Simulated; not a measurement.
## Te2Pt monolayer (2H): optical mode 3 E' to A1 single part against strain, fitted and tested on a withheld row

System: Te2Pt monolayer (2H), 1 Pt and 2 Te in the cell. From the study “Te2Pt monolayer (2H) under uniaxial strain along a, the zigzag direction, with the width clamped”.

Method: DFT PBE, scalar-relativistic, plane waves, PAW; PAW set soft_1. Settings shared by all rows: cutoff 420 eV. The width is clamped, so the contraction across the strain that a free sheet shows is left out. These are harmonic frequencies at zero temperature: anharmonic shifts, linewidths and thermal expansion are left out. Spin-orbit coupling is left out, which can matter for the heavy elements here. The starting cell was built on a prototype and not taken from a measurement. Only the zone centre was solved, so an instability at another wavevector cannot show here.

Optical modes are counted from below at rest and tracked from member to member by their patterns, and modes that stay within 0.3 cm⁻¹ of each other stand once; the cell is clamped and the atoms are relaxed; all runs use 12×12×1 k points and Methfessel-Paxton smearing of 0.2 eV.

The table, with one value held back:

| strain (%) | optical mode 3 E' to A1 single part (cm⁻¹) |
| --- | --- |
| -3 | 120.37 |
| -2 | 118.45 |
| -1 | 116.50 |
| 0 | 114.29 |
| 1 | 111.95 |
| 2 | 110.18 |
| 3 | 108.71 |
| 4 | ? |
| 5 | 107.06 |

Choose a law, fit it, and give the withheld optical mode 3 E' to A1 single part (strain = 4 %).

**Law.** A mode that keeps its pattern shifts smoothly with strain, linearly at first; a cubic holds the slope and its change. In symbols, ω = c0 + c1 x + c2 x² + c3 x³, x in %, with optical mode 3 E' to A1 single part in cm⁻¹.

**Fit.** Least squares on 8 rows gives c0 = 114.23, c1 = -2.173, c2 = 0.029381 and c3 = 0.023849.

| strain (%) | computed | fit | computed − fit |
| --- | --- | --- | --- |
| -3 | 120.37 | 120.370 | 0.000 |
| -2 | 118.45 | 118.503 | -0.053 |
| -1 | 116.50 | 116.409 | 0.091 |
| 0 | 114.29 | 114.230 | 0.060 |
| 1 | 111.95 | 112.110 | -0.160 |
| 2 | 110.18 | 110.192 | -0.012 |
| 3 | 108.71 | 108.619 | 0.091 |
| 5 | 107.06 | 107.081 | -0.021 |

At zero strain the mode shifts by -2.17 cm⁻¹, or -1.9 %, for each percent of strain.

**Prediction.** At strain = 4 % the law predicts 107.534 cm⁻¹. The computed value is 107.47 cm⁻¹, 0.064 below the prediction (0.1 % of it). The row lies between fitted rows, so this is an interpolation. The miss is about equal to the rms residual of the fit, 0.078.

Wall times in the study that this comes from, which may hold more runs than are used here (PBE, Te2Pt, 3 atoms, cutoff 420 eV), all on 4 threads of Arm Neoverse V1, shared host:

| run | k-mesh | runs | wall time |
| --- | --- | --- | --- |
| cell relaxation | 6×6×1 | 1 | 19 s |
| cell relaxation | 12×12×1 | 2 | 41 to 51 s each |
| DFPT phonons | 12×12×1 | 9 | 2.7 to 3.6 min each |
| relaxation of atoms | 12×12×1 | 8 | 61 to 70 s each |

[Hosts, paths, dates, database ids (printed as entryN), source tags and the programs' standing remarks are cut or masked in the printed files.]
